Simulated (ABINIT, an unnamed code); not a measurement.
# Te2Pb (P-6m2): from the cell to the phonon bands, part 3 of 4

How does Te2Pb (P-6m2) vibrate, and is this structure a minimum?

ABINIT 10.8.3; DFT LDA, scalar-relativistic, plane waves, HGH norm-conserving pseudopotentials.

So far. Step 2 (Relaxing the cell and atoms): The volume changes by +0.2 % from the cell with which this run began. Step 4 (Zone-centre response): The acoustic modes at Γ come out as far as 0.4 cm⁻¹ from zero, where they should vanish, a small numerical error.

## 5. Zone-centre analysis

anaddb reads the merged derivatives and imposes the acoustic sum rule.

The input, anaddb.abi:

```
ddb_filepath "gamma_DDB"
output_file "anaddb.abo"
outdata_prefix "anaddb"
asr 1
chneut 1
enunit 2
eivec 1
nph1l 1
qph1l 0.0 0.0 0.0 1.0
```

The input, mrgddb.in:

```
gamma_DDB
merged
2
dfpt_gammao_DDB
gso_DDB
```

Run with:

```sh
$ mrgddb < mrgddb.in > mrgddb.log
$ OMP_NUM_THREADS=1 anaddb anaddb.abi > anaddb.log
```

Numbers of over 12 decimals in the logs are rounded to 6 here.

anaddb.abo, the main output file:

```text
-outvars_anaddb: echo values of input variables ----------------------

 Miscellaneous information :
      enunit         2
       eivec         1
         asr         1
 First list of wavevector (reduced coord.) :
       nph1l         1
       qph1l
                     0.00000000E+00  0.00000000E+00  0.00000000E+00    1.000E+00

================================================================================

 read the DDB information and perform some checks

  ==== Info on the Cryst% object ====
 Real(R)+Recip(G) space primitive vectors, cartesian coordinates (Bohr,Bohr^-1):
 R(1)=  6.4620581  0.0000000  0.0000000  G(1)=  0.1547495  0.0893446  0.0000000
 R(2)= -3.2310291  5.5963065  0.0000000  G(2)=  0.0000000  0.1786893  0.0000000
 R(3)=  0.0000000  0.0000000 31.3694537  G(3)=  0.0000000  0.0000000  0.0318781
 Unit cell volume ucvol=  1.1344342E+03 bohr^3
 Angles (23,13,12)=  9.00000000E+01  9.00000000E+01  1.20000000E+02 degrees
 Time-reversal symmetry is present
 Reduced atomic positions [iatom, xred, symbol]:
    1)    0.3333333  0.6666667  0.5000000  Pb
    2)    0.6666667  0.3333333  0.6560531  Te
    3)    0.6666667  0.3333333  0.3439469  Te

 DDB file with 3 blocks has been read.

================================================================================

 Treat the first list of vectors

  Phonon wavevector (reduced coordinates) :  0.00000  0.00000  0.00000
 Phonon energies in Hartree :
   0.000000E+00  0.000000E+00  0.000000E+00  1.787264E-04  1.787264E-04
   2.261619E-04  2.261619E-04  3.329752E-04  3.940292E-04
 Phonon energies in meV     :
-  0.000000E+00  0.000000E+00  0.000000E+00  4.863394E+00  4.863394E+00
-  6.154178E+00  6.154178E+00  9.060716E+00  1.072208E+01
 Phonon frequencies in cm-1    :
-  0.000000E+00  0.000000E+00  0.000000E+00  3.922592E+01  3.922592E+01
-  4.963680E+01  4.963680E+01  7.307960E+01  8.647942E+01
 Phonon frequencies in Thz     :
-  0.000000E+00  0.000000E+00  0.000000E+00  1.175964E+00  1.175964E+00
-  1.488074E+00  1.488074E+00  2.190871E+00  2.592588E+00
 Phonon energies in Kelvin  :
-  0.000000E+00  0.000000E+00  0.000000E+00  5.643735E+01  5.643735E+01
-  7.141627E+01  7.141627E+01  1.051452E+02  1.244246E+02

 Eigendisplacements
 (will be given, for each mode : in cartesian coordinates
   for each atom the real part of the displacement vector,
   then the imaginary part of the displacement vector - absolute values smaller than 1.0d-7 are set to zero)
  Mode number    1   Energy    0.000000E+00
 Attention : low frequency mode.
   (Could be unstable or acoustic mode)
-  1  0.00000000E+00  0.00000000E+00  1.08920853E-03
-     0.00000000E+00  0.00000000E+00  0.00000000E+00
-  2  0.00000000E+00  0.00000000E+00  1.08920854E-03
-     0.00000000E+00  0.00000000E+00  0.00000000E+00
-  3  0.00000000E+00  0.00000000E+00  1.08920854E-03
-     0.00000000E+00  0.00000000E+00  0.00000000E+00
  Mode number    2   Energy    0.000000E+00
 Attention : low frequency mode.
   (Could be unstable or acoustic mode)
-  1  0.00000000E+00 -1.08920843E-03  0.00000000E+00
-     0.00000000E+00  0.00000000E+00  0.00000000E+00
-  2  0.00000000E+00 -1.08920862E-03  0.00000000E+00
-     0.00000000E+00  0.00000000E+00  0.00000000E+00
-  3  0.00000000E+00 -1.08920862E-03  0.00000000E+00
-     0.00000000E+00  0.00000000E+00  0.00000000E+00
  Mode number    3   Energy    0.000000E+00
 Attention : low frequency mode.
   (Could be unstable or acoustic mode)
-  1  1.08920843E-03  0.00000000E+00  0.00000000E+00
-     0.00000000E+00  0.00000000E+00  0.00000000E+00
-  2  1.08920862E-03  0.00000000E+00  0.00000000E+00
-     0.00000000E+00  0.00000000E+00  0.00000000E+00
-  3  1.08920862E-03  0.00000000E+00  0.00000000E+00
-     0.00000000E+00  0.00000000E+00  0.00000000E+00
  Mode number    4   Energy    1.787264E-04
-  1  0.00000000E+00  1.20880578E-03  0.00000000E+00
-     0.00000000E+00  0.00000000E+00  0.00000000E+00
-  2  0.00000000E+00 -9.81444025E-04  0.00000000E+00
-     0.00000000E+00  0.00000000E+00  0.00000000E+00
-  3  0.00000000E+00 -9.81444025E-04  0.00000000E+00
-     0.00000000E+00  0.00000000E+00  0.00000000E+00
  Mode number    5   Energy    1.787264E-04
-  1  1.20880578E-03  0.00000000E+00  0.00000000E+00
-     0.00000000E+00  0.00000000E+00  0.00000000E+00
-  2 -9.81444025E-04  0.00000000E+00  0.00000000E+00
-     0.00000000E+00  0.00000000E+00  0.00000000E+00
-  3 -9.81444025E-04  0.00000000E+00  0.00000000E+00
-     0.00000000E+00  0.00000000E+00  0.00000000E+00
  Mode number    6   Energy    2.261619E-04
-  1  0.00000000E+00  0.00000000E+00  0.00000000E+00
-     0.00000000E+00  0.00000000E+00  0.00000000E+00
-  2  0.00000000E+00 -1.46615408E-03  0.00000000E+00
-     0.00000000E+00  0.00000000E+00  0.00000000E+00
-  3  0.00000000E+00  1.46615408E-03  0.00000000E+00
-     0.00000000E+00  0.00000000E+00  0.00000000E+00
  Mode number    7   Energy    2.261619E-04
-  1  0.00000000E+00  0.00000000E+00  0.00000000E+00
-     0.00000000E+00  0.00000000E+00  0.00000000E+00
-  2  1.46615408E-03  0.00000000E+00  0.00000000E+00
-     0.00000000E+00  0.00000000E+00  0.00000000E+00
-  3 -1.46615408E-03  0.00000000E+00  0.00000000E+00
-     0.00000000E+00  0.00000000E+00  0.00000000E+00
  Mode number    8   Energy    3.329752E-04
;  1  0.00000000E+00  0.00000000E+00  1.20880569E-03
;     0.00000000E+00  0.00000000E+00  0.00000000E+00
;  2  0.00000000E+00  0.00000000E+00 -9.81444116E-04
;     0.00000000E+00  0.00000000E+00  0.00000000E+00
;  3  0.00000000E+00  0.00000000E+00 -9.81444116E-04
;     0.00000000E+00  0.00000000E+00  0.00000000E+00
  Mode number    9   Energy    3.940292E-04
;  1  0.00000000E+00  0.00000000E+00  0.00000000E+00
;     0.00000000E+00  0.00000000E+00  0.00000000E+00
;  2  0.00000000E+00  0.00000000E+00  1.46615408E-03
;     0.00000000E+00  0.00000000E+00  0.00000000E+00
;  3  0.00000000E+00  0.00000000E+00 -1.46615408E-03
;     0.00000000E+00  0.00000000E+00  0.00000000E+00

 Analysis of degeneracies and characters (maximum tolerance=1.00E-06 a.u.)
 For each vibration mode, or group of modes if degenerate,
 the characters are given for each symmetry operation (see the list in the log file).
 Symmetry characters of vibration mode #   1
       degenerate with vibration modes #   2 to    3
  3.0 -1.0 -2.0  1.0  0.0 -1.0  1.0  1.0  0.0 -1.0 -2.0  1.0
 Symmetry characters of vibration mode #   4
        degenerate with vibration mode #   5
  2.0  0.0 -1.0  0.0 -1.0 -0.0  2.0  0.0 -1.0  0.0 -1.0 -0.0
 Symmetry characters of vibration mode #   6
        degenerate with vibration mode #   7
  2.0 -0.0  1.0  0.0 -1.0  0.0 -2.0  0.0 -1.0  0.0  1.0 -0.0
 Symmetry characters of vibration mode #   8
  1.0 -1.0 -1.0  1.0  1.0 -1.0 -1.0  1.0  1.0 -1.0 -1.0  1.0
 Symmetry characters of vibration mode #   9
  1.0  1.0  1.0  1.0  1.0  1.0  1.0  1.0  1.0  1.0  1.0  1.0
-
```

No LO-TO term; unit eigenvectors of the mass-weighted matrix, from anaddb's displacements. Modes at Γ, with each element's share of the kinetic energy:

```
mode  frequency (cm⁻¹)  Pb %  Te %
   1               0.0    45    55
   2               0.0    45    55
   3               0.0    45    55
   4              39.2    55    45
   5              39.2    55    45
   6              49.6     0   100
   7              49.6     0   100
   8              73.1    55    45
   9              86.5     0   100
```

Displacements in mode 5 (39.2 cm⁻¹), the largest set to 1:
```
Pb1  1.00  0.00  0.00
Te2 -0.81  0.00  0.00
Te3 -0.81  0.00  0.00
```

Displacements in mode 8 (73.1 cm⁻¹), the largest set to 1:
```
Pb1  0.00  0.00  1.00
Te2  0.00  0.00 -0.81
Te3  0.00  0.00 -0.81
```

The rule moves no optical mode by more than 0.1 cm⁻¹.

## 6. Sum rules set otherwise (asr 0)

Without the rule the raw error of the acoustic modes shows.

Changes to anaddb.abi since step 5:

```diff
@@ -3,4 +3,4 @@
 outdata_prefix "anaddb"
-asr 1
-chneut 1
+asr 0
+chneut 0
 enunit 2
```

mrgddb.in is that of step 5.

anaddb.abo, the main output file:

```text
-outvars_anaddb: echo values of input variables ----------------------

 Miscellaneous information :
      enunit         2
       eivec         1
      chneut         0
 First list of wavevector (reduced coord.) :
       nph1l         1
       qph1l
                     0.00000000E+00  0.00000000E+00  0.00000000E+00    1.000E+00

================================================================================

 read the DDB information and perform some checks

  ==== Info on the Cryst% object ====
 Real(R)+Recip(G) space primitive vectors, cartesian coordinates (Bohr,Bohr^-1):
 R(1)=  6.4620581  0.0000000  0.0000000  G(1)=  0.1547495  0.0893446  0.0000000
 R(2)= -3.2310291  5.5963065  0.0000000  G(2)=  0.0000000  0.1786893  0.0000000
 R(3)=  0.0000000  0.0000000 31.3694537  G(3)=  0.0000000  0.0000000  0.0318781
 Unit cell volume ucvol=  1.1344342E+03 bohr^3
 Angles (23,13,12)=  9.00000000E+01  9.00000000E+01  1.20000000E+02 degrees
 Time-reversal symmetry is present
 Reduced atomic positions [iatom, xred, symbol]:
    1)    0.3333333  0.6666667  0.5000000  Pb
    2)    0.6666667  0.3333333  0.6560531  Te
    3)    0.6666667  0.3333333  0.3439469  Te

 DDB file with 3 blocks has been read.

================================================================================

 Treat the first list of vectors

  Phonon wavevector (reduced coordinates) :  0.00000  0.00000  0.00000
 Phonon energies in Hartree :
   1.256053E-06  1.829620E-06  1.829622E-06  1.787345E-04  1.787345E-04
   2.261739E-04  2.261739E-04  3.329772E-04  3.940324E-04
 Phonon energies in meV     :
-  3.417895E-02  4.978649E-02  4.978655E-02  4.863613E+00  4.863613E+00
-  6.154505E+00  6.154505E+00  9.060771E+00  1.072217E+01
 Phonon frequencies in cm-1    :
-  2.756718E-01  4.015551E-01  4.015556E-01  3.922768E+01  3.922768E+01
-  4.963943E+01  4.963943E+01  7.308005E+01  8.648013E+01
 Phonon frequencies in Thz     :
-  8.264433E-03  1.203832E-02  1.203833E-02  1.176016E+00  1.176016E+00
-  1.488153E+00  1.488153E+00  2.190885E+00  2.592609E+00
 Phonon energies in Kelvin  :
-  3.966302E-01  5.777482E-01  5.777489E-01  5.643988E+01  5.643988E+01
-  7.142006E+01  7.142006E+01  1.051459E+02  1.244256E+02

 Eigendisplacements
 (will be given, for each mode : in cartesian coordinates
   for each atom the real part of the displacement vector,
   then the imaginary part of the displacement vector - absolute values smaller than 1.0d-7 are set to zero)
  Mode number    1   Energy    1.256053E-06
 Attention : low frequency mode.
   (Could be unstable or acoustic mode)
-  1  0.00000000E+00  0.00000000E+00  1.08922016E-03
-     0.00000000E+00  0.00000000E+00  0.00000000E+00
-  2  0.00000000E+00  0.00000000E+00  1.08919910E-03
-     0.00000000E+00  0.00000000E+00  0.00000000E+00
-  3  0.00000000E+00  0.00000000E+00  1.08919910E-03
-     0.00000000E+00  0.00000000E+00  0.00000000E+00
  Mode number    2   Energy    1.829620E-06
 Attention : low frequency mode.
   (Could be unstable or acoustic mode)
-  1  0.00000000E+00  1.08929556E-03  0.00000000E+00
-     0.00000000E+00  0.00000000E+00  0.00000000E+00
-  2  0.00000000E+00  1.08913787E-03  0.00000000E+00
-     0.00000000E+00  0.00000000E+00  0.00000000E+00
-  3  0.00000000E+00  1.08913787E-03  0.00000000E+00
-     0.00000000E+00  0.00000000E+00  0.00000000E+00
  Mode number    3   Energy    1.829622E-06
 Attention : low frequency mode.
   (Could be unstable or acoustic mode)
-  1  1.08929556E-03  0.00000000E+00  0.00000000E+00
-     0.00000000E+00  0.00000000E+00  0.00000000E+00
-  2  1.08913787E-03  0.00000000E+00  0.00000000E+00
-     0.00000000E+00  0.00000000E+00  0.00000000E+00
-  3  1.08913787E-03  0.00000000E+00  0.00000000E+00
-     0.00000000E+00  0.00000000E+00  0.00000000E+00
  Mode number    4   Energy    1.787345E-04
-  1  0.00000000E+00 -1.20872727E-03  0.00000000E+00
-     0.00000000E+00  0.00000000E+00  0.00000000E+00
-  2  0.00000000E+00  9.81522534E-04  0.00000000E+00
-     0.00000000E+00  0.00000000E+00  0.00000000E+00
-  3  0.00000000E+00  9.81522534E-04  0.00000000E+00
-     0.00000000E+00  0.00000000E+00  0.00000000E+00
  Mode number    5   Energy    1.787345E-04
-  1  1.20872727E-03  0.00000000E+00  0.00000000E+00
-     0.00000000E+00  0.00000000E+00  0.00000000E+00
-  2 -9.81522534E-04  0.00000000E+00  0.00000000E+00
-     0.00000000E+00  0.00000000E+00  0.00000000E+00
-  3 -9.81522534E-04  0.00000000E+00  0.00000000E+00
-     0.00000000E+00  0.00000000E+00  0.00000000E+00
  Mode number    6   Energy    2.261739E-04
-  1  0.00000000E+00  0.00000000E+00  0.00000000E+00
-     0.00000000E+00  0.00000000E+00  0.00000000E+00
-  2  0.00000000E+00  1.46615408E-03  0.00000000E+00
-     0.00000000E+00  0.00000000E+00  0.00000000E+00
-  3  0.00000000E+00 -1.46615408E-03  0.00000000E+00
-     0.00000000E+00  0.00000000E+00  0.00000000E+00
  Mode number    7   Energy    2.261739E-04
-  1  0.00000000E+00  0.00000000E+00  0.00000000E+00
-     0.00000000E+00  0.00000000E+00  0.00000000E+00
-  2  1.46615408E-03  0.00000000E+00  0.00000000E+00
-     0.00000000E+00  0.00000000E+00  0.00000000E+00
-  3 -1.46615408E-03  0.00000000E+00  0.00000000E+00
-     0.00000000E+00  0.00000000E+00  0.00000000E+00
  Mode number    8   Energy    3.329772E-04
;  1  0.00000000E+00  0.00000000E+00  1.20879522E-03
;     0.00000000E+00  0.00000000E+00  0.00000000E+00
;  2  0.00000000E+00  0.00000000E+00 -9.81454593E-04
;     0.00000000E+00  0.00000000E+00  0.00000000E+00
;  3  0.00000000E+00  0.00000000E+00 -9.81454593E-04
;     0.00000000E+00  0.00000000E+00  0.00000000E+00
  Mode number    9   Energy    3.940324E-04
;  1  0.00000000E+00  0.00000000E+00  0.00000000E+00
;     0.00000000E+00  0.00000000E+00  0.00000000E+00
;  2  0.00000000E+00  0.00000000E+00  1.46615408E-03
;     0.00000000E+00  0.00000000E+00  0.00000000E+00
;  3  0.00000000E+00  0.00000000E+00 -1.46615408E-03
;     0.00000000E+00  0.00000000E+00  0.00000000E+00

 Analysis of degeneracies and characters (maximum tolerance=1.00E-06 a.u.)
 For each vibration mode, or group of modes if degenerate,
 the characters are given for each symmetry operation (see the list in the log file).
 Symmetry characters of vibration mode #   1
       degenerate with vibration modes #   2 to    3
  3.0 -1.0 -2.0  1.0 -0.0 -1.0  1.0  1.0 -0.0 -1.0 -2.0  1.0
 Symmetry characters of vibration mode #   4
        degenerate with vibration mode #   5
  2.0  0.0 -1.0  0.0 -1.0 -0.0  2.0  0.0 -1.0  0.0 -1.0 -0.0
 Symmetry characters of vibration mode #   6
        degenerate with vibration mode #   7
  2.0 -0.0  1.0 -0.0 -1.0  0.0 -2.0  0.0 -1.0  0.0  1.0 -0.0
 Symmetry characters of vibration mode #   8
  1.0 -1.0 -1.0  1.0  1.0 -1.0 -1.0  1.0  1.0 -1.0 -1.0  1.0
 Symmetry characters of vibration mode #   9
  1.0  1.0  1.0  1.0  1.0  1.0  1.0  1.0  1.0  1.0  1.0  1.0
-
```

Zone-centre frequencies as printed; negative means imaginary. Modes:

```
mode  frequency (cm⁻¹)
   1              0.28
   2               0.4
   3               0.4
   4             39.23
   5             39.23
   6             49.64
   7             49.64
   8             73.08
   9             86.48
```

## 7. Phonons on a q mesh

Linear response treats each wavevector in the unit cell, with no supercell; the 3×3×1 mesh fixes the range of the force constants to be had.

The input, dfpt_q.abi:

```
ndtset 2

# wavevectors
qpt1 0.3333333333 0.0 0.0
qpt2 0.3333333333 0.3333333333 0.0

# displacements
getwfk_filepath "gso_WFK"
getwfq_filepath "gso_WFK"
kptopt 3
nqpt 1
rfphon 1
rfatpol 1 3
rfdir 1 1 1
tolvrs 1.0d-10
prtwf 0

# basis, mesh and filling
ecut 20.0
ixc 7
ngkpt 12 12 1
nshiftk 1
shiftk 0.0 0.0 0.0
istwfk *1
occopt 7
tsmear 0.01
nband 14
nstep 100
diemac 1000000.0
prtebands 0
prtgsr 0
useylm 1

# cell and atoms
acell 6.462058146 6.462058146 31.36945367
rprim 
    1.0 0.0 0.0
    -0.5 0.8660254038 0.0
    0.0 0.0 1.0
ntypat 2
znucl 82 52
natom 3
typat 1 2 2
xred 
    1/3 2/3 0.5
    2/3 1/3 0.6560531197
    2/3 1/3 0.3439468803
pp_dirpath "./pseudo"
pseudos "Pb.hgh, Te.hgh"
```

Run with:

```sh
$ OMP_NUM_THREADS=1 mpirun -n 4 abinit dfpt_q.abi > dfpt_q.log
```

dfpt_q.abo, the main output file:

```text
[banners, grids, parts of the stress and lines that vanish by symmetry left out]
- input  file    -> dfpt_q.abi
- output file    -> dfpt_q.abo
- root for input  files -> dfpt_qi
[...]
DATASET    1 : space group P-6 m 2 (#187); Bravais hP (primitive hexag.)
[...]
nfft =       93312          nkpt =         144
[...]
DATASET    2 : space group P-6 m 2 (#187); Bravais hP (primitive hexag.)
[...]
nfft =       93312          nkpt =         144
[...]
== DATASET  1 ==================================================================
[...]
cutoff_energies: {ecut:  20.0, pawecutdg:  -1.0, }
[...]
Exchange-correlation functional for the present dataset will be:
  LDA: Perdew-Wang 92 LSD fit to Ceperley-Alder data - ixc=7
[...]
Perturbation : displacement of atom   1   along direction   1
[...]
-ETOT  1   346.76834096492      2.959E+02 1.395E+00 2.411E+06
 ETOT  2   32.203430054403     -3.146E+02 1.454E-01 1.294E+05
 ETOT  3   8.250816     -2.395E+01 3.033E-02 3.891E+04
 ETOT  4   1.494817     -6.756E+00 3.940E-03 3.002E+02
 ETOT  5   1.466161     -2.866E-02 9.277E-04 4.879E+01
[...]
At SCF step   21       vres2   =  5.71E-11 < tolvrs=  1.00E-10 =>converged.
[...]
Perturbation : displacement of atom   1   along direction   2
[...]
-ETOT  1   2.039922     -3.141E+01 7.717E-01 3.039E+03
[...]
At SCF step   12       vres2   =  4.92E-11 < tolvrs=  1.00E-10 =>converged.
[...]
Perturbation : displacement of atom   1   along direction   3
[...]
-ETOT  1   3234.4813775278      2.246E+03 7.963E+00 1.584E+07
[...]
At SCF step   19       vres2   =  6.10E-11 < tolvrs=  1.00E-10 =>converged.
[...]
Perturbation : displacement of atom   2   along direction   1
[...]
-ETOT  1   919.85056242980      7.459E+02 2.702E+00 5.811E+06
[...]
At SCF step   28       vres2   =  2.15E-11 < tolvrs=  1.00E-10 =>converged.
[...]
Perturbation : displacement of atom   2   along direction   2
[...]
-ETOT  1   11.236781551489     -1.237E+02 7.442E-01 1.860E+04
[...]
Perturbation : displacement of atom   2   along direction   3
[...]
-ETOT  1   3614.1123767587     -1.811E+02 2.473E+01 1.813E+07
[...]
Phonon wavevector (reduced coordinates) :  0.33333  0.00000  0.00000
 Phonon energies in Hartree :
[...]
Phonon frequencies in cm-1    :
- -3.311799E+01 -3.267670E+01 -2.237443E+01 -1.661058E+01  4.695416E+01
-  4.991935E+01  5.326842E+01  8.006240E+01  9.171806E+01
[...]
== DATASET  2 ==================================================================
[...]
cutoff_energies: {ecut:  20.0, pawecutdg:  -1.0, }
[...]
Exchange-correlation functional for the present dataset will be:
  LDA: Perdew-Wang 92 LSD fit to Ceperley-Alder data - ixc=7
[...]
- 52.00000   6.00000     10605                znucl, zion, pspdat
[...]
Perturbation : displacement of atom   1   along direction   1
[...]
-ETOT  1   41.979465681741     -5.389E+00 2.131E-01 1.208E+05
[...]
Perturbation : displacement of atom   1   along direction   3
[...]
-ETOT  1   278.97027774491     -5.995E+02 3.766E+00 7.170E+05
[...]
Perturbation : displacement of atom   2   along direction   1
[...]
-ETOT  1   125.56133785699     -4.064E+01 8.749E-01 3.570E+05
[...]
At SCF step   17       vres2   =  1.47E-11 < tolvrs=  1.00E-10 =>converged.
[...]
Perturbation : displacement of atom   2   along direction   3
[...]
-ETOT  1   764.08661322980     -2.784E+03 1.647E+01 1.748E+06
[...]
ETOT 16   31.619430176830     -2.274E-12 4.387E-14 8.949E-10
 ETOT 17   31.619430176767     -6.230E-11 3.812E-15 2.437E-11
 At SCF step   17       vres2   =  2.44E-11 < tolvrs=  1.00E-10 =>converged.
[...]
Phonon wavevector (reduced coordinates) :  0.33333  0.33333  0.00000
 Phonon energies in Hartree :
[...]
Phonon frequencies in cm-1    :
- -4.528790E+01 -4.471006E+01 -3.559174E+01 -2.028376E+01  3.212279E+01
-  3.527954E+01  6.354633E+01  9.553636E+01  9.869992E+01
[...]
strten1     0.0000000000E+00  0.0000000000E+00  0.0000000000E+00
           strten2     0.0000000000E+00  0.0000000000E+00  0.0000000000E+00
================================================================================
```

Numbers from this step:

```yaml
lowest_mode_on_the_q_mesh_acoustic_ones_at_the_zone_centre_apart: -45.29 cm⁻¹
```

Frequencies (cm⁻¹) before the sum rule at the irreducible wavevectors but Γ, which is solved apart; negative means imaginary. Frequencies by wavevector:

```
  q (fractions)  star  mode 1  mode 2  mode 3  mode 4  mode 5  mode 6  mode 7  mode 8  mode 9
     0.3333 0 0     6  -33.12  -32.68  -22.37  -16.61   46.95   49.92   53.27   80.06   91.72
0.3333 0.3333 0     2  -45.29  -44.71  -35.59  -20.28   32.12   35.28   63.55   95.54    98.7
```

[end of part 3 of 4]

[Host names and launcher messages were left out of these logs when they were recorded.]

[Logs are printed without paths, hosts, clocks, repeated set-up lines and the standing remarks that a program may print on its own settings, such as how far it seeks lower states.]

[Hosts, paths, dates, database ids (printed as entryN), source tags and the programs' standing remarks are cut or masked in the printed files.]
